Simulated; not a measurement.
**Thickness series of a ZrN/WSe2/HfN junction**

Aim: the conductance of ZrN/WSe2/HfN junctions as the barrier thickens. The lower electrode is ZrN rock salt(111), the upper one HfN rock salt(111); the barrier is WSe2 2H layers (two layers in the relaxed core). In the first transport cell, after relaxation, the nearest pair of electrode and barrier is Zr–Se at 2.71 Å, along the normal, at the lower face and Hf–Se at 2.67 Å, along the normal, at the upper one. All share a net of side 3.253 Å, which strains the lower electrode by +0.0 %, the upper one by +1.6 % and the barrier by -1.4 %, against typed lattice constants near PBE's. The first steps treat the bulk electrodes alone.

Main program and level: unnamed code; PBE+D3(BJ) DFT, plane waves, PAW files, in the first sound run; inputs show where later runs differ.

This is a report of a sequence of runs, with most program output left out.

## (1) The starting structure

It takes space group Fm-3m (No. 225, cubic). The conventional cell has a = 4.600 Å, b = 4.600 Å, c = 4.600 Å, α = 90.00°, β = 90.00°, γ = 90.00°. Nearest to Zr lie 6 N at 2.30 Å. N has 6 Zr at 2.30 Å nearest. Farther neighbours and most contacts between anions are not listed.

As a file:

```cif
data_structure
_symmetry_space_group_name_H-M 'P 1'
_symmetry_Int_Tables_number 1
_cell_length_a 3.2530
_cell_length_b 3.2530
_cell_length_c 7.9669
_cell_angle_alpha 90.000
_cell_angle_beta 90.000
_cell_angle_gamma 120.000
_cell_volume 73.01
loop_
_atom_site_label
_atom_site_type_symbol
_atom_site_fract_x
_atom_site_fract_y
_atom_site_fract_z
_atom_site_occupancy
Zr1 Zr 0.00000 0.00000 0.00000 1
N2 N 0.33333 0.66667 0.16667 1
Zr3 Zr 0.66667 0.33333 0.33333 1
N4 N 0.00000 0.00000 0.50000 1
Zr5 Zr 0.33333 0.66667 0.66667 1
N6 N 0.66667 0.33333 0.83333 1
```

## (2) Layer spacing of the electrode, electrode ZrN rock salt(111)

The electrode is held to the junction's net and relaxed along the normal; its spacing is used for the ideal lead layers.

input.yaml reads:

```yaml
crystal:
  lattice:
    - [3.253, 0.0, 0.0]
    - [-1.6265, 2.8171806385, 0.0]
    - [0.0, 0.0, 7.9669042219]
  atoms:
    - { symbol: Zr, position: [0.0, 0.0, 0.0] }
    - { symbol: "N", position: [0.3333333333, 0.6666666667, 0.1666666667] }
    - { symbol: Zr, position: [0.6666666667, 0.3333333333, 0.3333333333] }
    - { symbol: "N", position: [0.0, 0.0, 0.5] }
    - { symbol: Zr, position: [0.3333333333, 0.6666666667, 0.6666666667] }
    - { symbol: "N", position: [0.6666666667, 0.3333333333, 0.8333333333] }
kpoints:
  mp_grid: { grid: [12, 12, 4] }
scf:
  occupations: { method: fermi_dirac, width: 0.1 }
  max_iter: 150
hamiltonian:
  xc: pbe
  dispersion: d3bj
relax:
  f_tol: 0.01
  max_steps: 40
  cell: { fix: [a, b, angles] }
```

On the command line:

```sh
> dft run input.yaml --threads 4 --pin off --max-ram 10240MiB --backend cpu --events-out ev --progress --plain --runs-dir out
```

Wall time 15 s (4 threads of Arm Neoverse V1, shared host); peak memory 0.55 GiB.

This run has no spin polarisation although its electron count is odd.

Relaxation path:

```tsv
step	energy less that of the first step (eV)	largest force component (eV/Å)	pressure (GPa)	volume (Å³)
1	0.0000	0.0000	-6.65	73.01
2	-0.0018	0.0000	1.91	70.59
3	-0.0275	0.0000	-2.80	71.87
4	-0.0276	0.0000	-2.65	71.83
5*	-0.0253	0.0000	-2.70	71.83
6	-0.0253	0.0000	-2.65	71.81
7*	-0.0253	0.0000	-2.65	71.81
```

Relaxation steps marked * repeat the geometry before them on a plane-wave basis chosen anew for their cell, so energy and pressure can jump there. Relaxation step 2 was tried and not accepted.

The run keeps the 36 symmetry operations that it works with, so distortions that break them were not tested.

```tsv
cell as run	before	after	change
a (Å)	3.253	3.253	-0.0 %
b (Å)	3.253	3.253	-0.0 %
c (Å)	7.967	7.836	-1.6 %
volume (Å³/atom)	12.17	11.97	-1.6 %
```

The relaxed structure:

```cif
data_structure
_symmetry_space_group_name_H-M 'P 1'
_symmetry_Int_Tables_number 1
_cell_length_a 3.2530
_cell_length_b 3.2530
_cell_length_c 7.8363
_cell_angle_alpha 90.000
_cell_angle_beta 90.000
_cell_angle_gamma 120.000
_cell_volume 71.81
loop_
_atom_site_label
_atom_site_type_symbol
_atom_site_fract_x
_atom_site_fract_y
_atom_site_fract_z
_atom_site_occupancy
Zr1 Zr 0.00000 0.00000 0.00000 1
N2 N 0.33333 0.66667 0.16667 1
Zr3 Zr 0.66667 0.33333 0.33333 1
N4 N 0.00000 0.00000 0.50000 1
Zr5 Zr 0.33333 0.66667 0.66667 1
N6 N 0.66667 0.33333 0.83333 1
```

Numbers from this step:

```
free energy  : -13716.5234 eV
Fermi energy : 17.80 eV
pressure     : -2.650 GPa
```

## (3) Layer spacing of the electrode, electrode HfN rock salt(111)

System of this step: HfN. Symmetry: R-3m, No. 166, trigonal system. The conventional cell has a = 3.253 Å, b = 3.253 Å, c = 7.761 Å, α = 90.00°, β = 90.00°, γ = 120.00°. Nearest to Hf lie 6 N at 2.28 Å. Nearest to N lie 6 Hf at 2.28 Å. Farther neighbours and most contacts between anions are not listed.

input.yaml, the sections that differ from step 2:

```yaml
crystal:
  lattice:
    - [3.253, 0.0, 0.0]
    - [-1.6265, 2.8171806385, 0.0]
    - [0.0, 0.0, 7.7607901758]
  atoms:
    - { symbol: Hf, position: [0.0, 0.0, 0.0] }
    - { symbol: "N", position: [0.3333333333, 0.6666666667, 0.1666666667] }
    - { symbol: Hf, position: [0.6666666667, 0.3333333333, 0.3333333333] }
    - { symbol: "N", position: [0.0, 0.0, 0.5] }
    - { symbol: Hf, position: [0.3333333333, 0.6666666667, 0.6666666667] }
    - { symbol: "N", position: [0.6666666667, 0.3333333333, 0.8333333333] }
# kpoints, scf, hamiltonian, relax: as in step 2
```

The job ended after 20 s (4 threads; peak memory 0.62 GiB; 76 s of CPU time).

The steps of the relaxation:

```tsv
step	energy less that of the first step (eV)	largest force component (eV/Å)	pressure (GPa)	volume (Å³)
1	0.0000	0.0000	-7.36	71.12
2	-0.0025	0.0000	-3.49	70.05
3	-0.0067	0.0000	-5.55	70.61
4	-0.0068	0.0000	-5.51	70.60
5*	-0.0052	0.0000	-5.53	70.60
```

Relaxation steps marked * repeat the geometry before them on a plane-wave basis chosen anew for their cell, so energy and pressure can jump there. Relaxation step 2 was tried and not accepted.

Forces are held to the 36 operations that the run works with; a distortion that breaks them can't arise in this run.

```tsv
conventional cell, symmetrised	before	after	change
a (Å)	3.253	3.253	-0.0 %
b (Å)	3.253	3.253	-0.0 %
c (Å)	7.761	7.704	-0.7 %
volume (Å³/atom)	11.85	11.77	-0.7 %
```

The relaxed structure:

```xyz
6
Lattice="3.2530 0.0000 0.0000 -1.6265 2.8172 0.0000 0.0000 0.0000 7.7038" Properties=species:S:1:pos:R:3 pbc="T T T"
Hf    0.0000    0.0000    0.0000
N     0.0000    1.8781    1.2840
Hf    1.6265    0.9391    2.5679
N     0.0000    0.0000    3.8519
Hf    0.0000    1.8781    5.1358
N     1.6265    0.9391    6.4198
```

This step gave:

```yaml
free_energy: -48328.3278 eV
fermi_energy: 23.40 eV
pressure: -5.533 GPa
```

## (4) Relaxation

System of this step: ZrN/WSe2/HfN. The cell holds 14 atoms: 4 N, 2 Zr, 4 Se, 2 W and 2 Hf. Cell: a = 3.253 Å, b = 3.253 Å, c = 39.549 Å, α = 90.0°, β = 90.0°, γ = 120.0°. Vacuum lies along c.

The starting distances are typed guesses, too rough for a quantity that is exponential in distance. A short slab in vacuum serves: only the barrier and the layers next to it are taken over, and later cells can add or drop layers in the barrier's middle. The dipole correction removes the field that unlike faces would set up across the vacuum. Dispersion is added because the sheets are held by van der Waals forces.

input.yaml reads:

```yaml
crystal:
  lattice:
    - [3.253, 0.0, 0.0]
    - [-1.6265, 2.8171806385, 0.0]
    - [0.0, 0.0, 39.5488471988]
  atoms:
    - { symbol: "N", position: [0.0, 0.0, 0.2022814966] }
    - { symbol: Zr, position: [0.33333333, 0.66666667, 0.2358556072] }
    - { symbol: "N", position: [0.66666667, 0.33333333, 0.2694297178] }
    - { symbol: Zr, position: [0.0, 0.0, 0.3030038284] }
    - { symbol: Se, position: [0.0, 0.0, 0.3763308709] }
    - { symbol: W, position: [0.66666667, 0.33333333, 0.4188099852] }
    - { symbol: Se, position: [0.0, 0.0, 0.4612890995] }
    - { symbol: Se, position: [0.66666667, 0.33333333, 0.5413167166] }
    - { symbol: W, position: [0.0, 0.0, 0.5837958309] }
    - { symbol: Se, position: [0.66666667, 0.33333333, 0.6262749452] }
    - { symbol: Hf, position: [0.66666667, 0.33333333, 0.6996019877] }
    - { symbol: "N", position: [0.0, 0.0, 0.7323074929] }
    - { symbol: Hf, position: [0.33333333, 0.66666667, 0.7650129982] }
    - { symbol: "N", position: [0.66666667, 0.33333333, 0.7977185034] }
kpoints:
  mp_grid: { grid: [8, 8, 1] }
scf:
  occupations: { method: fermi_dirac, width: 0.1 }
  max_iter: 150
hamiltonian:
  xc: pbe
  dispersion: d3bj
efield:
  axis: 3
  dipole_correction: true
relax:
  f_tol: 0.04
  max_steps: 60
output:
  forces: true
```

The job ended after 94 s (4 threads; peak memory 1.4 GiB).

Step by step:

```tsv
step	energy less that of the first step (eV)	largest force component (eV/Å)
1	0.0000	5.9823
2	-2.7420	2.1026
3	-3.5168	0.5066
4	-3.5215	1.0362
5	-3.6234	0.2511
6	-3.6152	0.3395
7	-3.6314	0.0927
8	-3.6325	0.0069
```

Relaxation step 6 was tried and not accepted.

The run keeps the 6 symmetry operations that it works with, so distortions that break them were not tested.

The atoms that moved most (Å):

```tsv
atom	dx	dy	dz	length
N1	0.000	0.000	0.659	0.659
N14	0.000	0.000	-0.626	0.626
N12	0.000	0.000	-0.471	0.471
N3	0.000	0.000	0.464	0.464
Hf11	0.000	0.000	-0.247	0.247
Zr4	0.000	0.000	0.206	0.206
Zr2	0.000	0.000	0.107	0.107
Hf13	0.000	0.000	-0.094	0.094
```

The relaxed structure:

```cif
data_structure
_symmetry_space_group_name_H-M 'P 1'
_symmetry_Int_Tables_number 1
_cell_length_a 3.2530
_cell_length_b 3.2530
_cell_length_c 39.5488
_cell_angle_alpha 90.000
_cell_angle_beta 90.000
_cell_angle_gamma 120.000
_cell_volume 362.44
loop_
_atom_site_label
_atom_site_type_symbol
_atom_site_fract_x
_atom_site_fract_y
_atom_site_fract_z
_atom_site_occupancy
N1 N 0.00000 0.00000 0.21895 1
Zr2 Zr 0.33333 0.66667 0.23855 1
N3 N 0.66667 0.33333 0.28117 1
Zr4 Zr 0.00000 0.00000 0.30822 1
Se5 Se 0.00000 0.00000 0.37681 1
W6 W 0.66667 0.33333 0.42028 1
Se7 Se 0.00000 0.00000 0.46316 1
Se8 Se 0.66667 0.33333 0.53947 1
W9 W 0.00000 0.00000 0.58237 1
Se10 Se 0.66667 0.33333 0.62577 1
Hf11 Hf 0.66667 0.33333 0.69336 1
N12 N 0.00000 0.00000 0.72040 1
Hf13 Hf 0.33333 0.66667 0.76264 1
N14 N 0.66667 0.33333 0.78188 1
```

Numbers from this step:

```yaml
free_energy: -84008.9313 eV
fermi_energy: 7.675 eV
work_function_upper_face: 5.333 eV
work_function_lower_face: 5.469 eV
dipole_moment: 0.006873 e·Å
dipole_field: 0.003431 V/Å
```

The largest force component on a free atom ends at 0.0069 eV/Å. The work functions of the outer faces are 5.47 and 5.33 eV.

(Continued in part 2 of 3.)

[Logs are printed without paths, hosts, clocks, repeated set-up lines and the standing remarks that a program may print on its own settings, such as how far it seeks lower states.]

[Hosts, paths, dates, database ids (printed as entryN), source tags and the programs' standing remarks are cut or masked in the printed files.]
